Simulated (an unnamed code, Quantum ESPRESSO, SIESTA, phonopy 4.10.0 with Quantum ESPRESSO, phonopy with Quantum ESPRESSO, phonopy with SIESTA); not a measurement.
# KAl3 (Fm-3m): what a setting does to phonons from forces

Which setting is enough for the force constants of KAl3 (Fm-3m)?

Method: DFT PBEsol, plane waves, GBRV ultrasoft pseudopotentials (first level), in Quantum ESPRESSO 7.5.

The structure was built from a prototype and need not be the compound's stable phase.

**1. Starting point**

The structure is cubic, space group Fm-3m (No. 225). Conventional cell: a = 7.756 Å, b = 7.756 Å, c = 7.756 Å, α = 90.00°, β = 90.00°, γ = 90.00°. K has 8 Al at 3.36 Å nearest. Al has 8 Al at 3.36 Å nearest. Nearest to Al lie 4 Al at 3.36 Å and 4 K at 3.36 Å. Farther neighbours are not listed.

Coordinates:

```cif
data_structure
_symmetry_space_group_name_H-M 'Fm-3m'
_symmetry_Int_Tables_number 225
_cell_length_a 7.7560
_cell_length_b 7.7560
_cell_length_c 7.7560
_cell_angle_alpha 90.000
_cell_angle_beta 90.000
_cell_angle_gamma 90.000
_cell_volume 466.56
loop_
_atom_site_label
_atom_site_type_symbol
_atom_site_symmetry_multiplicity
_atom_site_Wyckoff_symbol
_atom_site_fract_x
_atom_site_fract_y
_atom_site_fract_z
_atom_site_occupancy
K1 K 4 a 0.00000 0.00000 0.00000 1
Al1 Al 4 b 0.00000 0.50000 0.00000 1
Al2 Al 8 c 0.75000 0.25000 0.75000 1
```

**2. A first look**

A cheap run with smearing and empty bands tells whether the crystal has a gap, which sets the smearing width and the k meshes later on.

This step: DFT PBEsol, scalar-relativistic, plane waves, PAW; PAW set soft_1 (unnamed code).

Input file input.yaml:

```yaml
crystal:
  lattice:
    - [-3.87798244, 0.0, 3.87798244]
    - [0.0, 3.87798244, 3.87798244]
    - [-3.87798244, 3.87798244, 0.0]
  atoms:
    - { symbol: K, position: [0.0, 0.0, 0.0] }
    - { symbol: Al, position: [0.5, 0.5, 0.5] }
    - { symbol: Al, position: [0.75, 0.75, 0.75] }
    - { symbol: Al, position: [0.25, 0.25, 0.25] }
kpoints:
  mp_grid: { grid: [4, 4, 4] }
hamiltonian:
  xc: pbesol
  pseudopotentials: { kind: paw, paw: { folder: soft_1 }, xc_functional: pbe }
scf:
  occupations: { method: gaussian, width: 0.1 }
output:
  forces: true
  stress: true
  eigenvalues: true
```

Run with:

```bash
dft run input.yaml --threads 2 --pin off --max-ram 5120MiB --backend cpu --events-out ev --progress --plain --runs-dir out
```

Numbers of over 12 decimals in the logs are rounded to 6 here.

The log of the run:

```text
Engine: dft, x86_64-unknown-linux-gnu
Pseudopotentials: kind: paw
Pseudopotential: K, paw, valence charge 9, recommended cutoff 420 eV (normal), soft_1/K.paw
Pseudopotential: Al, paw, valence charge 3, recommended cutoff 420 eV (normal), soft_1/Al.paw
Functional definition: PBEsol
  exchange = pbesol_x
  correlation = pbesol_c
Crystal: 4 atoms, lattice volume = 116.640 Å³
Basis set: ecut = 420 eV, 2229 PW (Γ), exchange–correlation on 80×80×80 points (8 copies of the dense FFT grid, shifted against one another)
Bands: 13, of which v1, the nominal top of the filled ones, is band 9 counted from 1 (8 counted from 0)
Symmetry: 48 space group operations
Space group: Fm-3m (ITA 225), of the structure as read, at distance tolerance 4.9e-5 Å
k-points: 8 of 64
Non-local potential: K, projectors of the file, l = 0: 3, l = 1: 2, l = 2: 2
Non-local potential: Al, projectors of the file, l = 0: 2, l = 1: 2, l = 2: 1
[...]
E_smearing   = -0.008999  (= −TS)
  E_closure    = -0.000000  (closes the sum)
  Σ components = -3087.467722   (vs F -3087.467722, Δ=0.00e0)
--- Forces (eV/Å), atoms counted from 1 ---
  atom   1  K      0.00000000     0.00000000     0.00000000
  atom   2  Al    -0.00000000    -0.00000000    -0.00000000
  atom   3  Al    -0.00000000     0.00000000    -0.00000000
  atom   4  Al    -0.00000000     0.00000000     0.00000000
  max |Σ_I F_I| component: 2.78e-17 eV/Å
--- Stress (GPa, compression-positive) ---
       -6.092735      -0.000000       0.000000
       -0.000000      -6.092735      -0.000000
        0.000000       0.000000      -6.092735
  P = ⅓ Tr σ = -6.0927 GPa (-60.927 kbar)
--- Band table (eV; the first three rows and the last of 8) ---
  k-point 0: bands = [... 5 lower, 1.8958, 3.4927, 3.5508, 3.5508, 3.5508, 4.4399, 4.4399, 4.4399]
  k-point 1: bands = [... 5 lower, 0.5261, 2.1967, 3.2602, 3.2602, 4.5728, 4.5812, 4.5812, 6.7080]
  k-point 2: bands = [... 5 lower, -1.1015, 1.8592, 3.0348, 3.0348, 4.6520, 4.6520, 4.7251, 7.3076]
  k-point 7: bands = [... 5 lower, -0.5522, -0.5522, 1.6912, 4.1875, 4.1875, 5.6514, 6.3950, 7.3454]
[key lines of the parts left out:]
SCF converged after 7 iterations
Free energy (F): -3087.467722 eV
Fermi energy:    4.128699 eV
```

Run time: 4.9 s. Hardware: 2 threads of Intel Xeon at 2.50GHz (Skylake/Cascade Lake), shared host; peak memory 0.34 GiB; 3.3 s of CPU time.

Numbers from this step:

```yaml
pressure: -6.093 GPa
volume_per_atom: 29.16 Å³
gap_on_the_k_mesh: 0 eV
```

No gap opens on this mesh, so smearing is kept; the start stands at -6.1 GPa.

**3. Relaxing the cell, Quantum ESPRESSO PBEsol**

A level has its own equilibrium cell, which is sought here; levels that aren't relaxed below take the first one's cell. Plane waves with GBRV ultrasoft potentials: the basis doesn't move with the atoms and converges with the cutoff.

This step: DFT PBEsol, plane waves, GBRV ultrasoft pseudopotentials (Quantum ESPRESSO 7.5).

Input file relax.py:

```python
import os
import numpy as np
from ase.io import read, write
from ase.calculators.espresso import Espresso, EspressoProfile
from ase.constraints import FixSymmetry
from ase.optimize import BFGS
from ase.filters import FrechetCellFilter

def calculator(label):
    return Espresso(profile=EspressoProfile(command='mpirun -n 2 pw.x -nk 2', pseudo_dir=os.path.abspath('pseudo')), directory=label,
                    pseudopotentials={'K': 'K.upf', 'Al': 'Al.upf'}, kpts=(10, 10, 10),
                    input_data=dict(ecutwfc=54.0, ecutrho=324.0, occupations='smearing', smearing='fd', degauss=0.00735, conv_thr=1e-10,
                                    mixing_beta=0.7, electron_maxstep=200, tprnfor=True, tstress=True))

atoms = read('POSCAR')
atoms.set_constraint(FixSymmetry(atoms, symprec=1e-3))
atoms.calc = calculator('relax')
opt = BFGS(FrechetCellFilter(atoms), trajectory='relax.traj')
if not opt.run(fmax=0.002, steps=80):
    raise RuntimeError('relaxation not converged')
print('cell', atoms.cell.cellpar().round(4), 'volume per atom', round(atoms.get_volume() / len(atoms), 4))
```

Input file POSCAR:

```
K  Al
 1.0000000000000000
    -3.8779824399999998    0.0000000000000000    3.8779824399999998
     0.0000000000000000    3.8779824399999998    3.8779824399999998
    -3.8779824399999998    3.8779824399999998    0.0000000000000000
 K   Al 
   1   3
Direct
 -0.0000000000000000  0.0000000000000000 -0.0000000000000000
  0.5000000000000000  0.5000000000000000  0.5000000000000000
  0.7500000000000000  0.7500000000000000  0.7500000000000000
  0.2500000000000000  0.2500000000000000  0.2500000000000000
```

Run with:

```bash
python relax.py
```

The log of the run:

```text
[clock times left out]
Step          Energy          fmax
BFGS:    0    -1044.125732        1.081622
BFGS:    1    -1044.175246        1.057568
BFGS:    2    -1044.698007        0.659168
BFGS:    3    -1044.922511        0.053073
BFGS:    4    -1044.923509        0.012016
BFGS:    5    -1044.923582        0.000155
cell [ 4.9256  4.9256  4.9256 60.     60.     60.    ] volume per atom 21.1259
```

Hardware: 2 MPI ranks.

The steps of the relaxation:

```csv
step,energy less that of the first step (eV),volume (Å³)
1,0.0000,116.64
2,-0.0495,115.30
3,-0.5723,99.24
4,-0.7968,85.41
5,-0.7978,84.30
6,-0.7978,84.50
```

```csv
"conventional cell, symmetrised",before,after,change
a (Å),7.756,6.966,-10.2 %
b (Å),7.756,6.966,-10.2 %
c (Å),7.756,6.966,-10.2 %
volume (Å³/atom),29.16,21.13,-27.6 %
```

The relaxed structure:

```xyz
4
Lattice="-3.4830 0.0000 3.4830 0.0000 3.4830 3.4830 -3.4830 3.4830 0.0000" Properties=species:S:1:pos:R:3 pbc="T T T"
K     0.0000    0.0000    0.0000
Al   -3.4830    3.4830    3.4830
Al   -5.2244    5.2244    5.2244
Al   -1.7415    1.7415    1.7415
```

Worked out from the results:

```yaml
volume_per_atom: 21.13 Å³
```

The cutoff is raised for this step, since the stress converges more slowly than the forces and a low one would shrink the cell.

**4. Forces on displaced atoms, Quantum ESPRESSO PBEsol (own cell)**

At the zone centre all cells move alike, so single atoms of the unit cell are moved, by 0.02 Å along the few directions that symmetry leaves unlike. A plane-wave run of another program serves as the yardstick of the series.

Input file forces.py:

```python
import os
import numpy as np
from ase.io import read, write
from ase.calculators.espresso import Espresso, EspressoProfile
from glob import glob

def calculator(label):
    return Espresso(profile=EspressoProfile(command='mpirun -n 2 pw.x -nk 2', pseudo_dir=os.path.abspath('pseudo')), directory=label,
                    pseudopotentials={'K': 'K.upf', 'Al': 'Al.upf'}, kpts=(10, 10, 10),
                    input_data=dict(ecutwfc=40.0, ecutrho=240.0, occupations='smearing', smearing='fd', degauss=0.00735, conv_thr=1e-10,
                                    mixing_beta=0.7, electron_maxstep=200, tprnfor=True, tstress=False))

forces = []
for name in sorted(glob('POSCAR-*')):
    atoms = read(name, format='vasp')
    atoms.calc = calculator(name.replace('POSCAR', 'disp'))
    forces.append(atoms.get_forces())
    print(name, 'energy', round(atoms.get_potential_energy(), 6), 'eV  largest force', round(float(abs(forces[-1]).max()), 5), 'eV/A', flush=True)
np.save('forces.npy', np.array(forces))
```

Input file POSCAR:

```
K  Al
 1.0000000000000000
    -3.4829586999999989    0.0000000000000000    3.4829586999999997
     0.0000000000000000    3.4829587000000006    3.4829586999999975
    -3.4829586999999989    3.4829587000000024    0.0000000000000000
 K   Al 
   1   3
Direct
  0.0000000000000000  0.0000000000000000 -0.0000000000000000
  0.4999999999999999  0.5000000000000000  0.5000000000000000
  0.7499999999999999  0.7500000000000001  0.7500000000000000
  0.2499999999999999  0.2500000000000000  0.2500000000000000
```

Input file displace.py:

```python
import phonopy
from phonopy.interface.calculator import read_crystal_structure, write_supercells_with_displacements

cell, info = read_crystal_structure('POSCAR', interface_mode='vasp')
ph = phonopy.Phonopy(cell, supercell_matrix=[1, 1, 1], primitive_matrix='P')
ph.generate_displacements(distance=0.02)
write_supercells_with_displacements('vasp', ph.supercell, ph.supercells_with_displacements)
ph.save('phonopy_disp.yaml')
print(len(ph.supercells_with_displacements), 'displaced supercells of', len(ph.supercell), 'atoms')
```

Run with:

```bash
python displace.py
python forces.py
```

The log of the run:

```text
POSCAR-001 energy -1044.889909 eV  largest force 0.07938 eV/A
POSCAR-002 energy -1044.890555 eV  largest force 0.03372 eV/A
POSCAR-003 energy -1044.890507 eV  largest force 0.03715 eV/A
```

The largest force components lie between 0.034 and 0.079 eV/Å. The forces are taken at 40 Ry, well under the cutoff of the relaxation, so they carry a larger basis error.

**5. Force constants by phonopy, Quantum ESPRESSO PBEsol (own cell)**

Forces over shifts give the constants, symmetry fills in the rest, and the drift of the forces is removed so that the acoustic modes vanish at Γ.

Input file phonons.py:

```python
import numpy as np
import phonopy

ph = phonopy.load('phonopy_disp.yaml', produce_fc=False, is_nac=False)
f = np.load('forces.npy')
ph.forces = f - f.mean(axis=1, keepdims=True)
ph.produce_force_constants()
ph.symmetrize_force_constants()
ph.run_qpoints([[0, 0, 0]])
print('THz', np.round(ph.qpoints.frequencies[0], 3))
ph.set_irreps([0, 0, 0], degeneracy_tolerance=0.05)
ph.show_irreps()
```

Run with:

```bash
python phonons.py
```

The log of the run:

```text
THz [-0.     0.     0.     4.444  4.444  4.444  5.276  5.276  5.276  7.529
  7.529  7.529]

-------------------------------
  Irreducible representations
-------------------------------
q-point: [0. 0. 0.]
Point group: m-3m
Point group at q-point: m-3m

Original rotation matrices:

     1         2         3         4         5         6
 --------  --------  --------  --------  --------  --------
  1  0  0  -1  0  0   1  1  1  -1 -1 -1   0  1  0   0 -1  0
  0  1  0   0 -1  0   0  0 -1   0  0  1   1  0  0  -1  0  0
  0  0  1   0  0 -1  -1  0  0   1  0  0  -1 -1 -1   1  1  1

     7         8         9        10        11        12
 --------  --------  --------  --------  --------  --------
  0  0 -1   0  0  1   0  0  1   0  0 -1  -1  0  0   1  0  0
  1  1  1  -1 -1 -1  -1 -1 -1   1  1  1   0 -1  0   0  1  0
  0 -1  0   0  1  0   1  0  0  -1  0  0   1  1  1  -1 -1 -1

    13        14        15        16        17        18
 --------  --------  --------  --------  --------  --------
 -1 -1 -1   1  1  1   0 -1  0   0  1  0   0  0  1   0  0 -1
  0  0  1   0  0 -1  -1  0  0   1  0  0   0  1  0   0 -1  0
  0  1  0   0 -1  0   0  0 -1   0  0  1  -1 -1 -1   1  1  1

    19        20        21        22        23        24
 --------  --------  --------  --------  --------  --------
 -1  0  0   1  0  0  -1 -1 -1   1  1  1   0 -1  0   0  1  0
  0  0 -1   0  0  1   1  0  0  -1  0  0   1  1  1  -1 -1 -1
  0 -1  0   0  1  0   0  0  1   0  0 -1  -1  0  0   1  0  0

    25        26        27        28        29        30
 --------  --------  --------  --------  --------  --------
  1  0  0  -1  0  0   1  1  1  -1 -1 -1   0  1  0   0 -1  0
 -1 -1 -1   1  1  1   0 -1  0   0  1  0   0  0  1   0  0 -1
  0  1  0   0 -1  0   0  0 -1   0  0  1   1  0  0  -1  0  0

    31        32        33        34        35        36
 --------  --------  --------  --------  --------  --------
  0  0 -1   0  0  1  -1 -1 -1   1  1  1   0 -1  0   0  1  0
[...]
37        38        39        40        41        42
 --------  --------  --------  --------  --------  --------
[...]
43        44        45        46        47        48
 --------  --------  --------  --------  --------  --------
[...]
Transformation matrix:

-0.500  0.000 -0.500
 0.000  0.500  0.500
 0.500  0.500 -0.000

Rotation matrices after transformation matrix:

     E         i        C4        S4       C4^2       sgh
 --------  --------  --------  --------  --------  --------
[...]
C4        S4       C4^2       sgh       C2        sgd
 --------  --------  --------  --------  --------  --------
[...]
C4^2       sgh       C2        sgd       C3        S6
 --------  --------  --------  --------  --------  --------
[...]
C2        sgd       C3        S6        C4        S4
 --------  --------  --------  --------  --------  --------
[...]
C3        S6        C2        sgd       C3        S6
 --------  --------  --------  --------  --------  --------
[...]
C4        S4        C3        S6        C4        S4
 --------  --------  --------  --------  --------  --------
[...]
0  1  0   0 -1  0   0  0  1   0  0 -1   0  0  1   0  0 -1
  1  0  0  -1  0  0   1  0  0  -1  0  0   0 -1  0   0  1  0

    C3        S6        C2        sgd       C3        S6
 --------  --------  --------  --------  --------  --------
  0 -1  0   0  1  0  -1  0  0   1  0  0   0 -1  0   0  1  0
  0  0  1   0  0 -1   0  0  1   0  0 -1   0  0 -1   0  0  1
 -1  0  0   1  0  0   0  1  0   0 -1  0   1  0  0  -1  0  0

    C2        sgd       C3        S6        C4        S4
 --------  --------  --------  --------  --------  --------
 -1  0  0   1  0  0   0  1  0   0 -1  0   1  0  0  -1  0  0
  0  0 -1   0  0  1   0  0 -1   0  0  1   0  0 -1   0  0  1
  0 -1  0   0  1  0  -1  0  0   1  0  0   0  1  0   0 -1  0

Character table:

  1 (  -0.000): T1u
    ( 3,   0.0) ( 3, 180.0) ( 1,   0.0) ( 1, 180.0) ( 1, 180.0) ( 1,   0.0)
    ( 1,   0.0) ( 1, 180.0) ( 1, 180.0) ( 1,   0.0) ( 1, 180.0) ( 1,   0.0)
    ( 1, 180.0) ( 1,   0.0) ( 1, 180.0) ( 1,   0.0) ( 0,   0.0) ( 0,   0.0)
    ( 1, 180.0) ( 1,   0.0) ( 0,   0.0) ( 0,   0.0) ( 1,   0.0) ( 1, 180.0)
    ( 0,   0.0) ( 0,   0.0) ( 1, 180.0) ( 1,   0.0) ( 0,   0.0) ( 0,   0.0)
    ( 1,   0.0) ( 1, 180.0) ( 0,   0.0) ( 0,   0.0) ( 1,   0.0) ( 1, 180.0)
    ( 0,   0.0) ( 0,   0.0) ( 1, 180.0) ( 1,   0.0) ( 0,   0.0) ( 0,   0.0)
    ( 1, 180.0) ( 1,   0.0) ( 0,   0.0) ( 0,   0.0) ( 1,   0.0) ( 1, 180.0)

  4 (   4.444): T2g
    ( 3,   0.0) ( 3,   0.0) ( 1, 180.0) ( 1, 180.0) ( 1, 180.0) ( 1, 180.0)
    ( 1, 180.0) ( 1, 180.0) ( 1, 180.0) ( 1, 180.0) ( 1,   0.0) ( 1,   0.0)
    ( 1, 180.0) ( 1, 180.0) ( 1,   0.0) ( 1,   0.0) ( 0,   0.0) ( 0,   0.0)
    ( 1,   0.0) ( 1,   0.0) ( 0,   0.0) ( 0,   0.0) ( 1, 180.0) ( 1, 180.0)
    ( 0,   0.0) ( 0,   0.0) ( 1,   0.0) ( 1,   0.0) ( 0,   0.0) ( 0,   0.0)
    ( 1, 180.0) ( 1, 180.0) ( 0,   0.0) ( 0,   0.0) ( 1, 180.0) ( 1, 180.0)
    ( 0,   0.0) ( 0,   0.0) ( 1,   0.0) ( 1,   0.0) ( 0,   0.0) ( 0,   0.0)
    ( 1,   0.0) ( 1,   0.0) ( 0,   0.0) ( 0,   0.0) ( 1, 180.0) ( 1, 180.0)

  7 (   5.276): T1u
[...]
10 (   7.529): T1u
    ( 3,   0.0) ( 3, 180.0) ( 1,   0.0) ( 1, 180.0) ( 1, 180.0) ( 1,   0.0)
    ( 1,   0.0) ( 1, 180.0) ( 1, 180.0) ( 1,   0.0) ( 1, 180.0) ( 1,   0.0)
    ( 1, 180.0) ( 1,   0.0) ( 1, 180.0) ( 1,   0.0) ( 0,   0.0) ( 0,   0.0)
    ( 1, 180.0) ( 1,   0.0) ( 0,   0.0) ( 0,   0.0) ( 1,   0.0) ( 1, 180.0)
    ( 0,   0.0) ( 0,   0.0) ( 1, 180.0) ( 1,   0.0) ( 0,   0.0) ( 0,   0.0)
    ( 1,   0.0) ( 1, 180.0) ( 0,   0.0) ( 0,   0.0) ( 1,   0.0) ( 1, 180.0)
    ( 0,   0.0) ( 0,   0.0) ( 1, 180.0) ( 1,   0.0) ( 0,   0.0) ( 0,   0.0)
    ( 1, 180.0) ( 1,   0.0) ( 0,   0.0) ( 0,   0.0) ( 1,   0.0) ( 1, 180.0)
```

Worked out from the results:

```yaml
highest_optical_zone_centre_mode_no_lo_to_term: 251.2 cm⁻¹
lowest_optical_zone_centre_mode: 148.2 cm⁻¹
```

No LO-TO term; unit eigenvectors of the mass-weighted matrix. The modes at Γ (shares of kinetic energy by element, %):

```csv
mode,frequency (cm⁻¹),symmetry,K %,Al %
1,0.0,T1u,33,67
2,0.0,T1u,33,67
3,0.0,T1u,33,67
4,148.2,T2g,0,100
5,148.2,T2g,0,100
6,148.2,T2g,0,100
7,176.0,T1u,11,89
8,176.0,T1u,11,89
9,176.0,T1u,11,89
10,251.2,T1u,57,43
11,251.2,T1u,57,43
12,251.2,T1u,57,43
```

Displacements in mode 6 (148.2 cm⁻¹), the largest set to 1:
```
K1   0.00  0.00  0.00
Al2  0.00  0.00  0.00
Al3  0.30  1.00  0.08
Al4 -0.30 -1.00 -0.08
```

Displacements in mode 12 (251.2 cm⁻¹), the largest set to 1:
```
K1   0.00 -0.10  1.00
Al2  0.00  0.00  0.04
Al3  0.00  0.07 -0.75
Al4  0.00  0.07 -0.75
```

The lowest optical mode at Γ lies at 148 cm⁻¹.

**6. Forces on displaced atoms, energy shift 0.001 Ry**

The energy shift sets how far the orbitals reach: a small one means longer, softer and dearer orbitals. Strictly confined atomic orbitals (SZ) keep the basis small; forces then carry an error of the basis and a ripple from the real-space grid.

This step: DFT PBEsol, numerical atomic orbitals (SZ), PseudoDojo norm-conserving pseudopotentials converted to PSML (SIESTA 5.4.2).

Input file forces.py:

```python
import os
import numpy as np
from ase.io import read, write
from ase.units import Rydberg
from ase.calculators.siesta import Siesta
from ase.calculators.siesta.parameters import Species
from glob import glob

def calculator(label):
    return Siesta(label='siesta', directory=label, command='mpirun -n 2 siesta < PREFIX.fdf > PREFIX.out', xc='PBEsol', basis_set='SZ',
                  energy_shift=0.001 * Rydberg, mesh_cutoff=800 * Rydberg, spin='non-polarized', pseudo_path=os.path.abspath('pseudo'), symlink_pseudos=True,
                  species=[Species(symbol=e, basis_set='SZ', pseudopotential=e + '.psml') for e in ['K', 'Al']],
                  fdf_arguments={'kgrid.MonkhorstPack': ['10 0 0 0.0', '0 10 0 0.0', '0 0 10 0.0'], 'SCF.DM.Tolerance': 1e-6, 'MaxSCFIterations': 200, 'SCF.MustConverge': True,
                                 'ElectronicTemperature': '0.1 eV', 'SCF.Mixer.Weight': 0.2, 'SCF.Mixer.History': 8, 'Diag.ParallelOverK': True,
                                 'Grid.CellSampling': ['0.5 0.5 0.0', '0.5 0.0 0.5', '0.0 0.5 0.5']})

forces = []
for name in sorted(glob('POSCAR-*')):
    atoms = read(name, format='vasp')
    atoms.calc = calculator(name.replace('POSCAR', 'disp'))
    forces.append(atoms.get_forces())
    print(name, 'energy', round(atoms.get_potential_energy(), 6), 'eV  largest force', round(float(abs(forces[-1]).max()), 5), 'eV/A', flush=True)
np.save('forces.npy', np.array(forces))
```

POSCAR is that of step 4.

displace.py is that of step 4.

Run with:

```bash
python displace.py
python forces.py
```

The log of the run:

```text
POSCAR-001 energy -1001.361527 eV  largest force 0.10883 eV/A
POSCAR-002 energy -1001.3624 eV  largest force 0.04658 eV/A
POSCAR-003 energy -1001.362216 eV  largest force 0.05893 eV/A
```

The largest force components lie between 0.047 and 0.11 eV/Å.

[end of part 1 of 3]

[Host names and launcher messages were left out of these logs when they were recorded.]

[Logs are printed without paths, hosts, clocks, repeated set-up lines and the standing remarks that a program may print on its own settings, such as how far it seeks lower states.]

[Hosts, paths, dates, database ids (printed as entryN), source tags and the programs' standing remarks are cut or masked in the printed files.]
